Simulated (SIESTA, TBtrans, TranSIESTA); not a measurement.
# Transport through B chain with one bond drawn out by 0.3 Å, first of a series, part 5 of 5

How does the conductance change along a series of junctions, the first being B chain with one bond drawn out by 0.3 Å? The current runs along the third cell vector; the first and last atoms are layers of the leads.

SIESTA 5.4.2, TranSIESTA 5.4.2 and TBtrans 5.4.2; PBE, numerical atomic orbitals (DZP), PseudoDojo norm-conserving files converted to PSML; Green functions with half-infinite leads (the session's first sound run).

So far, transmission at the Fermi level: step 4 (transmission at zero bias, case stretch 0.3 Å) 1.80; step 14 (another cell, case stretch 1.8 Å) 0.0425; step 16 (another cell, case stretch 1.8 Å, bias 0.5 V) 0.0428; step 17 (another cell, case stretch 2.5 Å) 0.00277; step 19 (another cell, case stretch 2.5 Å, bias 0.5 V) 0.00217.

## Step 22: Self-consistent junction under bias

This step: PBE, numerical atomic orbitals (DZP), PseudoDojo norm-conserving files converted to PSML; open system by non-equilibrium Green functions (TranSIESTA 5.4.2).

At this level the bias starts from its own zero-bias density: 0.5 V.

Contents of DEV.fdf:

```
SystemLabel DEV
NumberOfAtoms 14
NumberOfSpecies 1
%block ChemicalSpeciesLabel
  1 5 B
%endblock ChemicalSpeciesLabel
LatticeConstant 1.0 Ang
%block LatticeVectors
  9.000000 0.000000 0.000000
  0.000000 9.000000 0.000000
  0.000000 0.000000 24.900000
%endblock LatticeVectors
AtomicCoordinatesFormat Ang
%block AtomicCoordinatesAndAtomicSpecies
  4.500000 4.500000 0.775000 1
  4.500000 4.500000 2.325000 1
  4.500000 4.500000 3.875000 1
  4.500000 4.500000 5.425000 1
  4.500000 4.500000 6.975000 1
  4.500000 4.500000 8.525000 1
  4.500000 4.500000 10.075000 1
  4.500000 4.500000 14.825000 1
  4.500000 4.500000 16.375000 1
  4.500000 4.500000 17.925000 1
  4.500000 4.500000 19.475000 1
  4.500000 4.500000 21.025000 1
  4.500000 4.500000 22.575000 1
  4.500000 4.500000 24.125000 1
%endblock AtomicCoordinatesAndAtomicSpecies
XC.Functional GGA
XC.Authors PBE
PAO.BasisSize DZP
PAO.EnergyShift 0.01 Ry
PAO.SplitNorm 0.15
Mesh.Cutoff 250 Ry
ElectronicTemperature 300 K
Spin non-polarized
MaxSCFIterations 120
SCF.MustConverge true
SCF.DM.Tolerance 0.002
SCF.H.Tolerance 0.03 eV
TS.SCF.DM.Tolerance 0.0001
TS.SCF.H.Tolerance 3.675e-04 Ry
SCF.Mixer.Method Pulay
SCF.Mixer.Weight 0.1
SCF.Mixer.History 4
WriteMullikenPop 1
%block kgrid.MonkhorstPack
  1 0 0 0.0
  0 1 0 0.0
  0 0 7 0.0
%endblock kgrid.MonkhorstPack
%block TS.Elecs
  Left
  Right
%endblock TS.Elecs
%block TS.Elec.Left
  HS ELEC.TSHS
  chemical-potential Left
  semi-inf-direction -A3
  electrode-position 1
  bulk true
  Eta 0.0001 eV
  Out-of-core true
  tbt.Out-of-core false
%endblock TS.Elec.Left
%block TS.Elec.Right
  HS ELEC.TSHS
  chemical-potential Right
  semi-inf-direction +A3
  electrode-position end -1
  bulk true
  Eta 0.0001 eV
  Out-of-core true
  tbt.Out-of-core false
%endblock TS.Elec.Right
%block TS.ChemPots
  Left
  Right
%endblock TS.ChemPots
%block TS.ChemPot.Left
  mu V/2
  contour.eq
    begin
      C-Left
      T-Left
    end
%endblock TS.ChemPot.Left
%block TS.Contour.C-Left
  part circle
  from -30.0 eV + V/2 to -10 kT + V/2
  points 25
  method g-legendre
%endblock TS.Contour.C-Left
%block TS.Contour.T-Left
  part tail
  from prev to inf
  points 10
  method g-fermi
%endblock TS.Contour.T-Left
%block TS.ChemPot.Right
  mu -V/2
  contour.eq
    begin
      C-Right
      T-Right
    end
%endblock TS.ChemPot.Right
%block TS.Contour.C-Right
  part circle
  from -30.0 eV - V/2 to -10 kT - V/2
  points 25
  method g-legendre
%endblock TS.Contour.C-Right
%block TS.Contour.T-Right
  part tail
  from prev to inf
  points 10
  method g-fermi
%endblock TS.Contour.T-Right
TS.Elecs.Neglect.Principal true
TS.Contours.Eq.Pole 2.5 eV
%block TS.Contours.nEq
  neq
%endblock TS.Contours.nEq
%block TS.Contour.nEq.neq
  part line
  from -|V|/2 - 5 kT to |V|/2 + 5 kT
  delta 0.02 eV
  method mid-rule
%endblock TS.Contour.nEq.neq
SaveElectrostaticPotential true
DM.UseSaveDM true
SolutionMethod transiesta
TS.Voltage 0.5 eV
TS.SCF.dQ.Converge false
TS.Contours.nEq.Eta 0.005 eV
```

The run is started by

```sh
$ OMP_NUM_THREADS=1 mpirun -n 4 siesta DEV.fdf > s5.scf0.5.out
```

Output:

```text
[set-up: chosen lines alone; mixer, timer, moment and ruler lines and repeats of a warning are left out throughout]
                           *  WELCOME TO SIESTA  *
reinit: Reading from file DEV.fdf
reinit: System Label: DEV
# WARNING: This information might be incomplete!
siesta: System type = chain
initatomlists: Number of atoms, orbitals, and projectors:     14   182   112
redata: Spin configuration                          = none
redata: Mesh Cutoff                                 =   250.0000 Ry
redata: Max. number of SCF Iter                     =      120
Total number of electrons:    42.000000
siesta: k-grid: Number of k-points = 4
ts: Voltage                                         =    0.5000 Volts
ts: Electronic temperature                          =  300.000000 K
ts: Solution method                                 =    BTD
ts:           >> Electrodes <<
ts: >> Left
ts:   Semi-infinite direction for electrode         = negative wrt. E3
ts:   Chemical shift                                =    0.250000 eV
ts:   Electronic temperature                        =  300.000000 K
ts:   Bulk H, S in electrode region                 =    T
ts: >> Right
ts:   Semi-infinite direction for electrode         = positive wrt. E3
ts:   Chemical shift                                =   -0.250000 eV
ts:   Electronic temperature                        =  300.000000 K
ts:   Bulk H, S in electrode region                 =    T
ts:            >> Residual contour <<
ts:    Number of poles                              =   16
ts:    Number of poles                              =   16
ts:          >> Equilibrium contour <<
ts:         >> non-Equilibrium contour <<
 Left principal cell is perfect!
 Right principal cell is perfect!
Attempting to read DM, EDM from TSDE file... Succeeded...
                     *  WELCOME TO TRANSIESTA  *
InitMesh: MESH = 90 x 90 x 240 = 1944000
InitMesh: Mesh cutoff (required, used) =   250.000   256.759 Ry
[...]
transiesta: Charge distribution, target =     42.00000
Total charge                  [Q]  :     41.98777
Device                        [D]  :     10.41153
Left                          [E1] :    13.74276
Left                 / device [C1] :     1.37880
Right                         [E2] :    13.74275
Right                / device [C2] :     1.37880
Other                         [O]  :      1.33312
Excess charge                [dQ]  : -1.22288E-02
ts-q:         D        E1        C1        E2        C2         dQ
ts-q:     8.267    13.743     1.633    13.743     0.866 -0.241E+01
[...]
iscf     Eharris(eV)        E_KS(eV)     FreeEng(eV)     dDmax    Ef(eV) dHmax(eV)
ts-scf:    1    -1486.504609    -1559.497762    -1559.497762  0.735438 -5.515543 24.690238
ts-q:    16.387    13.743     1.230    13.743     1.321  0.576E+01
ts-scf:    2    -1326.917839    -1566.232625    -1566.232625  1.679098 -5.515543 45.590617
[... further lines left out ...]
ts-scf:  118    -1598.675870    -1598.495987    -1598.495987  0.151045 -5.515543  1.827818
ts-q:    10.420    13.743     1.374    13.743     1.410  0.223E-01
ts-scf:  119    -1597.297862    -1597.947304    -1597.947304  0.088609 -5.515543  2.004376
ts-q:    10.517    13.743     1.376    13.743     1.410  0.121E+00
ts-scf:  120    -1598.657142    -1598.330479    -1598.330479  0.047210 -5.515543  2.891805
SCF_NOT_CONV: SCF did not converge in maximum number of steps (required).
[...]
Stopping Program from Node:    1
```

Run time: 2.1 min. Hardware: 4 MPI ranks of Intel Xeon Platinum 8259CL at 2.50GHz (Skylake/Cascade Lake), shared host; peak memory 0.96 GiB.

The run stopped without converging, so none of its numbers is a property of the system.

Under bias the cycle did not settle; smaller steps in voltage or gentler mixing are the usual cure. The sweep ends here.

## Step 23: Trend over the series

This step: conductance over a series of junctions (SIESTA post-processed).

The members are gathered to read the trend.

Conductance against stretch:

| stretch (Å) | conductance (G0 = 2e²/h, a cell) |
| --- | --- |
| 0.30 | 1.80 |
| 0.70 | 1.06 |
| 1.20 | 0.300 |
| 1.80 | 0.0425 |
| 2.50 | 0.00277 |
| 3.20 | 1.1e-4 |

Thermopower against stretch:

| stretch (Å) | thermopower (μV/K) |
| --- | --- |
| 0.30 | 0.110 |
| 0.70 | 0.388 |
| 1.20 | 0.314 |
| 1.80 | -0.276 |
| 2.50 | -2.04 |
| 3.20 | -4.37 |

## Step 24: The electrode run with other settings

This step: PBE, numerical atomic orbitals (DZP), PseudoDojo norm-conserving files converted to PSML; periodic bulk run (SIESTA 5.4.2).

System of this step: principal layer of the lead. The cell holds 5 atoms: 5 B. Its edges and angles: a = 9.000 Å, b = 9.000 Å, c = 7.750 Å, α = 90.0°, β = 90.0°, γ = 90.0°. Vacuum lies along a and b. The structure's axis is c.

Contents of ELEC.fdf:

```
SystemLabel ELEC
NumberOfAtoms 5
NumberOfSpecies 1
%block ChemicalSpeciesLabel
  1 5 B
%endblock ChemicalSpeciesLabel
LatticeConstant 1.0 Ang
%block LatticeVectors
  9.000000 0.000000 0.000000
  0.000000 9.000000 0.000000
  0.000000 0.000000 7.750000
%endblock LatticeVectors
AtomicCoordinatesFormat Ang
%block AtomicCoordinatesAndAtomicSpecies
  4.500000 4.500000 0.775000 1
  4.500000 4.500000 2.325000 1
  4.500000 4.500000 3.875000 1
  4.500000 4.500000 5.425000 1
  4.500000 4.500000 6.975000 1
%endblock AtomicCoordinatesAndAtomicSpecies
XC.Functional GGA
XC.Authors PBE
PAO.BasisSize DZP
PAO.EnergyShift 0.01 Ry
PAO.SplitNorm 0.15
Mesh.Cutoff 250 Ry
ElectronicTemperature 300 K
Spin non-polarized
MaxSCFIterations 75
SCF.MustConverge true
SCF.DM.Tolerance 0.0001
SCF.H.Tolerance 0.001 eV
SCF.Mixer.Method Pulay
SCF.Mixer.Weight 0.1
SCF.Mixer.History 10
WriteMullikenPop 1
%block kgrid.MonkhorstPack
  1 0 0 0.0
  0 1 0 0.0
  0 0 40 0.0
%endblock kgrid.MonkhorstPack
Diag.ParallelOverK true
TS.HS.Save true
```

The run is started by

```sh
$ OMP_NUM_THREADS=1 mpirun -n 4 siesta ELEC.fdf > s0.v0.lead.out
```

Output:

```text
[citations, the echo of the input, basis dumps, timers and the abort block are left out]
Parallelisations: MPI
NetCDF support
NetCDF-4 support
Lua support
DFT-D3 support

Runtime information:

                           ***********************
                           *  WELCOME TO SIESTA  *
                           ***********************

 NOTE: Siesta V5 introduces some new defaults for basis-set generation
 NOTE: which might lead to slightly different numerical results.
 NOTE: Please see the manual for full details and compatibility measures.

reinit: Reading from file ELEC.fdf

reinit: -----------------------------------------------------------------------
reinit: System Name:
reinit: -----------------------------------------------------------------------
reinit: System Label: ELEC
reinit: -----------------------------------------------------------------------

initatom: Reading input for the pseudopotentials and atomic orbitals ----------
Species number:   1 Atomic number:    5 Label: B

Ground state valence configuration (from tables):   2s02  2p01  3d00  4f00

---- Processing specs for species: B
pseudo_read: ERROR: Pseudopotential file not found: B.{vps,psf,psml}

Stopping Program from Node:    0

Stopping Program from Node:    0
```

The job ended after 0.91 s (4 MPI ranks; peak memory 0.21 GiB).

The program refused the input before any cycle.

The fault put into the input: a pseudopotential set that isn't there (pseudo = "dojo-sr-scan-0.4").

The files named were not found; the set has to be one that is installed.

## Step 25: Outcome

| Item | Value |
| --- | --- |
| conductance, stretch 0.3 Å | 1.80 G₀ |
| conductance, stretch 3.2 Å | 1.1e-4 G₀ |

The conductance goes from 1.80 to 1.1e-4 G0 as the stretch goes from 0.3 to 3.2 Å, falling at every step. In the case stretch 0.3 Å the junction passes 90 % of what the lead's channels allow, close to ballistic. The geometry stands as built, unrelaxed; at zero bias the first case bears forces up to 4.9 eV/Å on atoms away from the electrode layers. The leads are evenly spaced chains of single atoms, an idealisation: real ones can dimerise or buckle, and some carry moments. Of the session's 31 records, 9 are not shown: repeated electrode runs and relaxations, cycles of the same form as earlier ones, some side tests of settings, or summaries that rest on unsound runs.

[Logs are printed without paths, hosts, clocks, repeated set-up lines and the standing remarks that a program may print on its own settings, such as how far it seeks lower states.]

[Hosts, paths, dates, database ids (printed as entryN), source tags and the programs' standing remarks are cut or masked in the printed files.]

[The hand estimate by Mott's formula is printed only where it lies within 25 % of the full integral.]
